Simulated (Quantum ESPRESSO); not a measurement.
# Ta(100), 5 layers against a metal electrode: a series in the charge of the slab, part 2 of 4

Aim: how the results for Ta(100), 5 layers against a metal electrode change with the charge of the slab.

Quantum ESPRESSO 7.5; plane-wave DFT, PBE, GBRV ultrasoft pseudopotentials.

So far. Step 2 (Variable-cell relaxation of the reference):  The last row is no step: it is a fresh SCF in the final cell with a new plane-wave basis, -0 meV from the row before.

## Step 3: Relaxation with pw.x of the reference

What the set-up leaves free in this member is relaxed.

System of this step: Ta(100), 5 layers. The cell holds 5 atoms: 5 Ta. Its edges and angles: a = 3.317 Å, b = 3.317 Å, c = 21.664 Å, α = 90.0°, β = 90.0°, γ = 90.0°. It derives from Ta. Vacuum lies along c.

File ref.relax.in:

```
&control
  prefix = 'ref.relax'
  outdir = './out'
  pseudo_dir = './pseudo'
  nstep = 40
  forc_conv_thr = 0.001
  calculation = 'relax'
/
&system
  ibrav = 0
  nat = 5
  ntyp = 1
  ecutwfc = 40
  ecutrho = 200
  occupations = 'smearing'
  smearing = 'mv'
  degauss = 0.02
/
&electrons
  conv_thr = 1e-08
  mixing_beta = 0.4
  electron_maxstep = 120
  mixing_mode = 'local-TF'
/
&ions
/
ATOMIC_SPECIES
  Ta  180.9479  ta_pbe_v1.uspp.F.UPF
CELL_PARAMETERS angstrom
  3.31666494800000 0.00000000000000 0.00000000000000
  0.00000000000000 3.31666494800000 0.00000000000000
  0.00000000000000 0.00000000000000 21.66353358784290
ATOMIC_POSITIONS crystal
  Ta  0.000000000000 0.000000000000 0.346901017576
  Ta  0.500000000000 0.500000000000 0.423450508788
  Ta  0.000000000000 0.000000000000 0.500000000000 0 0 0
  Ta  0.500000000000 0.500000000000 0.576549491212
  Ta  0.000000000000 0.000000000000 0.653098982424
K_POINTS automatic
  8 8 1 0 0 0
```

On the command line:

```
> OMP_NUM_THREADS=1 mpirun -n 4 pw.x -nk 4 -in ref.relax.in > ref.relax.out
```

Output:

```text
[banner, memory and clock lines left out]
Program PWSCF v.7.5 starts

          URL

     Message from routine setup:
     using ibrav=0 with symmetry is DISCOURAGED, use correct ibrav instead

     G-vector sticks info

     bravais-lattice index     =            0
     lattice parameter (alat)  =       6.2676  a.u.
     unit-cell volume          =    1608.1594 (a.u.)^3
     number of atoms/cell      =            5
     number of atomic types    =            1
     number of electrons       =        65.00
     number of Kohn-Sham states=           40
     kinetic-energy cutoff     =      40.0000  Ry
     charge density cutoff     =     200.0000  Ry
     scf convergence threshold =      1.0E-08
     mixing beta               =       0.4000
     number of iterations used =            8  local-TF  mixing
     energy convergence thresh.=      1.0E-04
     force convergence thresh. =      1.0E-03
     Exchange-correlation= SLA  PW   PBE  PBE
                           (   1   4   3   4   0   0   0)
     nstep                     =           40

     celldm(1)=   6.267588  celldm(2)=   0.000000  celldm(3)=   0.000000
     celldm(4)=   0.000000  celldm(5)=   0.000000  celldm(6)=   0.000000

     crystal axes: (cart. coord. in units of alat)
               a(1) = (   1.000000   0.000000   0.000000 )
               a(2) = (   0.000000   1.000000   0.000000 )
               a(3) = (   0.000000   0.000000   6.531722 )

     reciprocal axes: (cart. coord. in units 2 pi/alat)
               b(1) = (  1.000000  0.000000  0.000000 )
               b(2) = (  0.000000  1.000000  0.000000 )
               b(3) = (  0.000000  0.000000  0.153099 )

     PseudoPot. # 1 for Ta read from file:
     ./pseudo/ta_pbe_v1.uspp.F.UPF
     Pseudo is Ultrasoft + core correction, Zval = 13.0
     Generated by new atomic code, or converted to UPF format
     Using radial grid of  921 points,  7 beta functions with:
                l(1) =   0
                l(2) =   0
                l(3) =   1
                l(4) =   1
                l(5) =   2
                l(6) =   2
                l(7) =   3
     Q(r) pseudized with  6 coefficients,  rinner =    1.300   1.300   1.300
                                                       1.300   1.300   1.300
                                                       1.300

     atomic species   valence    mass     pseudopotential
     Ta               13.00   180.94790     Ta( 1.00)

     16 Sym. Ops., with inversion, found

   Cartesian axes

     site n.     atom                  positions (alat units)
         1        Ta     tau(   1) = (   0.0000000   0.0000000   2.2658610  )
         2        Ta     tau(   2) = (   0.5000000   0.5000000   2.7658610  )
         3        Ta     tau(   3) = (   0.0000000   0.0000000   3.2658610  )
         4        Ta     tau(   4) = (   0.5000000   0.5000000   3.7658610  )
         5        Ta     tau(   5) = (   0.0000000   0.0000000   4.2658610  )

     number of k points=    15  Marzari-Vanderbilt smearing, width (Ry)=  0.0200
                       cart. coord. in units 2pi/alat
        k(    1) = (   0.0000000   0.0000000   0.0000000), wk =   0.0312500
        k(    2) = (   0.0000000   0.1250000   0.0000000), wk =   0.1250000
        k(    3) = (   0.0000000   0.2500000   0.0000000), wk =   0.1250000
        k(    4) = (   0.0000000   0.3750000   0.0000000), wk =   0.1250000
        k(    5) = (   0.0000000  -0.5000000   0.0000000), wk =   0.0625000
        k(    6) = (   0.1250000   0.1250000   0.0000000), wk =   0.1250000
        k(    7) = (   0.1250000   0.2500000   0.0000000), wk =   0.2500000
        k(    8) = (   0.1250000   0.3750000   0.0000000), wk =   0.2500000
        k(    9) = (   0.1250000  -0.5000000   0.0000000), wk =   0.1250000
        k(   10) = (   0.2500000   0.2500000   0.0000000), wk =   0.1250000
        k(   11) = (   0.2500000   0.3750000   0.0000000), wk =   0.2500000
        k(   12) = (   0.2500000  -0.5000000   0.0000000), wk =   0.1250000
        k(   13) = (   0.3750000   0.3750000   0.0000000), wk =   0.1250000
        k(   14) = (   0.3750000  -0.5000000   0.0000000), wk =   0.1250000
        k(   15) = (  -0.5000000  -0.5000000   0.0000000), wk =   0.0312500

     Dense  grid:    76701 G-vectors     FFT dimensions: (  30,  30, 192)

     Smooth grid:    55005 G-vectors     FFT dimensions: (  25,  25, 180)

     Initial potential from superposition of free atoms

     starting charge      64.9944, renormalised to      65.0000

     negative rho (up, down):  4.674E-01 0.000E+00
     Starting wfcs are   65 randomized atomic wfcs

     per-process dynamical memory:    83.0 Mb

     Self-consistent Calculation

     iteration #  1     ecut=    40.00 Ry     beta= 0.40
     Davidson diagonalization with overlap
     ethr =  1.00E-02,  avg # of iterations =  2.0

     negative rho (up, down):  4.719E-01 0.000E+00

     total energy              =    -709.22858141 Ry
     estimated scf accuracy    <       5.04256134 Ry

     iteration #  2     ecut=    40.00 Ry     beta= 0.40
     Davidson diagonalization with overlap
     ethr =  7.76E-03,  avg # of iterations =  1.0

     negative rho (up, down):  4.823E-01 0.000E+00

     total energy              =    -708.86441701 Ry
     estimated scf accuracy    <       2.47565729 Ry

     iteration #  3     ecut=    40.00 Ry     beta= 0.40
     Davidson diagonalization with overlap
     ethr =  3.81E-03,  avg # of iterations =  3.8

     negative rho (up, down):  4.725E-01 0.000E+00

     total energy              =    -708.63011913 Ry
     estimated scf accuracy    <       2.51958751 Ry

     iteration #  4     ecut=    40.00 Ry     beta= 0.40
     Davidson diagonalization with overlap
     ethr =  3.81E-03,  avg # of iterations =  3.1

     negative rho (up, down):  4.801E-01 0.000E+00

     total energy              =    -709.44283097 Ry
     estimated scf accuracy    <       5.46428241 Ry

     iteration #  5     ecut=    40.00 Ry     beta= 0.40
     Davidson diagonalization with overlap
     ethr =  3.81E-03,  avg # of iterations =  1.1

     negative rho (up, down):  4.818E-01 0.000E+00

     total energy              =    -709.29238388 Ry
     estimated scf accuracy    <       5.08424171 Ry

     iteration #  6     ecut=    40.00 Ry     beta= 0.40
     Davidson diagonalization with overlap
     ethr =  3.81E-03,  avg # of iterations =  1.0

     negative rho (up, down):  4.815E-01 0.000E+00

     total energy              =    -709.27988884 Ry
     estimated scf accuracy    <       3.59687332 Ry

     iteration #  7     ecut=    40.00 Ry     beta= 0.40
[...]
k = 0.0000 0.1250 0.0000 (  6879 PWs)   bands (ev):

   -62.9842 -62.9840 -62.4270 -62.0811 -62.0743 -29.6361 -29.6272 -29.4855
   -29.4838 -29.4368 -29.4242 -29.0592 -29.0000 -28.9127 -28.5911 -28.5058
   -28.4372 -28.3492 -28.3479 -28.3363  -2.2464  -0.8309   1.0403   1.2981
     1.6624   1.8151   2.3462   3.7701   4.6090   4.7400   4.9531   5.0044
     5.3775   5.4120   5.7895   5.9524   6.1657   6.7556   6.9426   7.2182

          k = 0.0000 0.2500 0.0000 (  6881 PWs)   bands (ev):

   -62.9792 -62.9791 -62.4209 -62.0811 -62.0782 -29.6971 -29.6628 -29.5629
   -29.5580 -29.3879 -29.3816 -29.0984 -29.0253 -28.8834 -28.5418 -28.5178
   -28.4714 -28.4032 -28.3978 -28.3257  -1.3477  -0.1868   1.1019   1.6250
     1.7051   2.2464   3.2230   3.9650   4.0271   4.2289   4.3776   4.7090
     4.7902   5.3208   5.6055   6.3770   6.6443   6.7312   7.1380   7.2584

          k = 0.0000 0.3750 0.0000 (  6920 PWs)   bands (ev):

   -62.9742 -62.9741 -62.4146 -62.0823 -62.0812 -29.7554 -29.6916 -29.6521
   -29.6249 -29.3366 -29.3350 -29.1613 -29.0240 -28.8384 -28.5629 -28.5092
   -28.5060 -28.4885 -28.3599 -28.3495  -0.1325   0.4010   1.0110   1.4863
     1.8496   2.8733   3.5026   3.7796   4.1241   4.1705   4.1847   4.3854
     4.7377   5.2782   6.0891   6.2496   6.6936   6.8624   7.2996   7.6004

          k = 0.0000-0.5000 0.0000 (  6928 PWs)   bands (ev):

   -62.9721 -62.9720 -62.4119 -62.0841 -62.0813 -29.7748 -29.7012 -29.6903
   -29.6572 -29.3145 -29.3142 -29.1855 -29.0271 -28.8091 -28.5905 -28.5349
   -28.5263 -28.4633 -28.3829 -28.3377   0.5473   0.6637   1.0124   1.5465
     1.5630   3.3332   3.3577   3.5567   3.8928   4.2163   4.3040   4.3574
     4.4894   5.5845   5.9984   6.4262   7.1003   7.2721   7.5082   7.8486

          k = 0.1250 0.1250 0.0000 (  6887 PWs)   bands (ev):

   -62.9823 -62.9821 -62.4247 -62.0809 -62.0755 -29.6465 -29.6321 -29.4972
   -29.4793 -29.4622 -29.4530 -29.0438 -28.9925 -28.9553 -28.5539 -28.5205
   -28.4384 -28.4097 -28.3505 -28.3169  -1.9332  -0.5577   1.2093   1.5527
     1.8195   2.1052   2.3091   3.6635   4.1350   4.4554   4.7336   5.0441
     5.1866   5.4697   5.6957   5.7952   5.9590   6.8061   6.9808   7.6416

          k = 0.1250 0.2500 0.0000 (  6876 PWs)   bands (ev):

   -62.9776 -62.9775 -62.4191 -62.0806 -62.0785 -29.6870 -29.6549 -29.5661
   -29.5576 -29.4386 -29.4271 -29.0754 -29.0289 -28.9290 -28.5469 -28.5215
   -28.4686 -28.4295 -28.3553 -28.3468  -1.0739   0.1210   1.4030   1.9558
     2.0276   2.3180   3.0854   3.7231   3.7407   3.9325   4.2890   4.5076
     4.8475   5.3245   5.4363   5.8796   6.3025   6.5732   7.0961   7.8477

          k = 0.1250 0.3750 0.0000 (  6883 PWs)   bands (ev):

   -62.9730 -62.9729 -62.4133 -62.0816 -62.0803 -29.7380 -29.6832 -29.6454
   -29.6287 -29.3950 -29.3827 -29.1693 -29.0158 -28.8961 -28.5592 -28.5439
   -28.4672 -28.4345 -28.3794 -28.3735   0.0836   0.7330   1.3475   1.8013
     2.1176   2.7579   3.2844   3.6081   3.7700   3.9559   4.1131   4.6054
     4.9750   5.0496   5.6887   5.8719   6.6837   6.8722   7.1182   7.6517

          k = 0.1250-0.5000 0.0000 (  6886 PWs)   bands (ev):

   -62.9711 -62.9710 -62.4108 -62.0830 -62.0802 -29.7581 -29.6941 -29.6792
   -29.6600 -29.3657 -29.3638 -29.2186 -29.0049 -28.8848 -28.5710 -28.5196
   -28.5010 -28.4403 -28.3939 -28.3710   0.8755   0.9426   1.2388   1.7155
     1.8645   3.0781   3.2110   3.4744   3.6309   3.6329   4.3048   4.7739
     5.0316   5.5796   5.9055   6.0946   6.6025   7.0346   7.4635   7.5586

          k = 0.2500 0.2500 0.0000 (  6869 PWs)   bands (ev):

   -62.9739 -62.9738 -62.4146 -62.0793 -62.0792 -29.6814 -29.6485 -29.5970
   -29.5714 -29.4997 -29.4971 -29.0637 -29.0315 -29.0252 -28.5517 -28.4841
   -28.4716 -28.4421 -28.4236 -28.3274  -0.3563   0.9005   2.0364   2.4023
     2.5471   2.8206   2.9482   3.3020   3.5690   3.6118   3.9575   4.0768
     4.2457   5.4293   5.5319   5.5786   5.8930   6.4502   7.1790   8.4442

          k = 0.2500 0.3750 0.0000 (  6859 PWs)   bands (ev):

   -62.9701 -62.9701 -62.4102 -62.0799 -62.0780 -29.7041 -29.6714 -29.6530
   -29.6404 -29.4888 -29.4818 -29.1840 -29.0174 -28.9898 -28.5598 -28.5049
   -28.4587 -28.4511 -28.4341 -28.3553   0.5266   1.5923   1.9969   2.3173
     2.3997   3.0299   3.2432   3.4292   3.5175   3.7448   3.7555   4.2930
     4.5231   5.3322   5.6813   5.7712   5.9619   6.8467   7.2101   8.2592

          k = 0.2500-0.5000 0.0000 (  6836 PWs)   bands (ev):

   -62.9686 -62.9685 -62.4083 -62.0803 -62.0775 -29.7200 -29.6870 -29.6776
   -29.6723 -29.4691 -29.4661 -29.2451 -29.0034 -28.9571 -28.6176 -28.4903
   -28.4407 -28.4304 -28.4224 -28.4089   1.2234   1.4509   1.7171   2.2754
     2.4118   3.0097   3.1514   3.2539   3.4476   3.9869   4.0210   4.6163
     5.1537   5.1725   5.8908   5.9715   6.2631   7.0606   7.3846   8.1465

          k = 0.3750 0.3750 0.0000 (  6847 PWs)   bands (ev):

   -62.9673 -62.9672 -62.4070 -62.0783 -62.0758 -29.6978 -29.6971 -29.6880
   -29.6641 -29.5387 -29.5259 -29.1714 -29.1052 -28.9404 -28.5776 -28.5615
   -28.5027 -28.4509 -28.4172 -28.3368   0.8396   1.5386   2.3324   2.4628
     2.9710   3.3333   3.3450   3.5665   3.7636   3.7978   3.8444   4.0457
     4.2785   5.8694   5.9980   6.0871   6.1015   7.1394   7.3855   8.5421

          k = 0.3750-0.5000 0.0000 (  6858 PWs)   bands (ev):

   -62.9661 -62.9660 -62.4058 -62.0776 -62.0748 -29.7158 -29.7146 -29.6984
   -29.6922 -29.5400 -29.5259 -29.1885 -29.0982 -28.9040 -28.6184 -28.6096
   -28.4848 -28.4794 -28.3607 -28.3605   1.0389   1.1989   2.3997   2.4370
     3.2216   3.2342   3.2475   3.4110   3.8617   3.8918   3.9991   4.4709
     4.4959   6.1167   6.1589   6.5881   6.8993   7.3570   7.5369   8.6520

          k =-0.5000-0.5000 0.0000 (  6816 PWs)   bands (ev):

   -62.9650 -62.9650 -62.4047 -62.0765 -62.0737 -29.7398 -29.7398 -29.7024
   -29.7024 -29.5548 -29.5318 -29.1349 -29.1349 -28.8763 -28.6804 -28.5963
   -28.5151 -28.5151 -28.3402 -28.3402   0.9335   1.0537   2.4220   2.5137
     3.2358   3.2358   3.5679   3.5752   3.5752   3.9086   3.9086   4.7680
     4.7680   6.9093   6.9093   7.3466   7.3466   7.4937   7.6185   8.7937

     the Fermi energy is     4.9455 ev

!    total energy              =    -709.14237216 Ry
     estimated scf accuracy    <          2.7E-10 Ry
     smearing contrib. (-TS)   =       0.00148381 Ry
     internal energy E=F+TS    =    -709.14385597 Ry

     The total energy is F=E-TS. E is the sum of the following terms:
     one-electron contribution =   -3799.30210702 Ry
     hartree contribution      =    1898.76153081 Ry
     xc contribution           =    -211.03322633 Ry
     ewald contribution        =    1402.42994657 Ry

     convergence has been achieved in  15 iterations

     negative rho (up, down):  4.908E-01 0.000E+00

     Forces acting on atoms (cartesian axes, Ry/au):

     atom    1 type  1   force =     0.00000000    0.00000000   -0.00180642
     atom    2 type  1   force =     0.00000000    0.00000000    0.00190345
     atom    3 type  1   force =     0.00000000    0.00000000    0.00000000
     atom    4 type  1   force =     0.00000000    0.00000000   -0.00190345
     atom    5 type  1   force =     0.00000000    0.00000000    0.00180642

     Total force =     0.003711     Total SCF correction =     0.000029
     Energy error            =      6.8E-04 Ry
     Gradient error          =      1.9E-03 Ry/Bohr

     number of scf cycles    =   8
     number of bfgs steps    =   7

     energy             old  =    -709.1416930926 Ry
     energy             new  =    -709.1423721581 Ry

     CASE: energy            _new < energy            _old

     new trust radius        =       0.0052143267 bohr
     new conv_thr            =       0.0000000002 Ry

ATOMIC_POSITIONS (crystal)
Ta               0.0000000000        0.0000000000        0.3557797909
Ta               0.5000000000        0.5000000000        0.4219539756
Ta               0.0000000000        0.0000000000        0.5000000000    0   0   0
Ta               0.5000000000        0.5000000000        0.5780460244
Ta               0.0000000
```

Elapsed: 6.4 min, on 4 MPI ranks of Intel Xeon Platinum 8488C (Sapphire Rapids), shared host; peak memory 0.89 GiB; 26 min of CPU time.

The steps of the relaxation:

```
step  energy less that of the first step (eV)  largest force (eV/Å)
   1                                   0.0000                1.4314
   2                                  -0.1455                1.1699
   3                                  -0.2508                0.8552
   4                                  -0.3150                0.3161
   5                                  -0.3234                0.3675
   6                                  -0.3339                0.3696
   7                                  -0.3483                0.2834
   8                                  -0.3575                0.0489
   9                                  -0.3577                0.0172
```

The atoms that moved most (Å):

```csv
atom,dx,dy,dz,length
Ta1,0.000,0.000,0.192,0.192
Ta5,0.000,0.000,-0.192,0.192
Ta2,0.000,0.000,-0.032,0.032
Ta4,0.000,0.000,0.032,0.032
```

Final coordinates:

```cif
data_structure
_symmetry_space_group_name_H-M 'P 1'
_symmetry_Int_Tables_number 1
_cell_length_a 3.3167
_cell_length_b 3.3167
_cell_length_c 21.6635
_cell_angle_alpha 90.000
_cell_angle_beta 90.000
_cell_angle_gamma 90.000
_cell_volume 238.30
loop_
_atom_site_label
_atom_site_type_symbol
_atom_site_fract_x
_atom_site_fract_y
_atom_site_fract_z
_atom_site_occupancy
Ta1 Ta 0.00000 0.00000 0.35578 1
Ta2 Ta 0.50000 0.50000 0.42195 1
Ta3 Ta 0.00000 0.00000 0.50000 1
Ta4 Ta 0.50000 0.50000 0.57805 1
Ta5 Ta 0.00000 0.00000 0.64422 1
```

The relaxation lowers the energy by 72 meV an atom. On the free atoms the largest force ends at 0.017 eV/Å.

This step gave:

| Quantity | Value |
| --- | --- |
| free energy | -9648.3737 eV |
| Fermi energy | 4.945 eV |

(Continued in part 3 of 4.)

[Logs are printed without paths, hosts, clocks, repeated set-up lines and the standing remarks that a program may print on its own settings, such as how far it seeks lower states.]

[Hosts, paths, dates, database ids (printed as entryN), source tags and the programs' standing remarks are cut or masked in the printed files.]

[Maps of the electrostatic potential energy from the unnamed code leave out the sawtooth potential of an applied field or a dipole correction, so their vacuum need not be flat; planar profiles and work functions include it.]
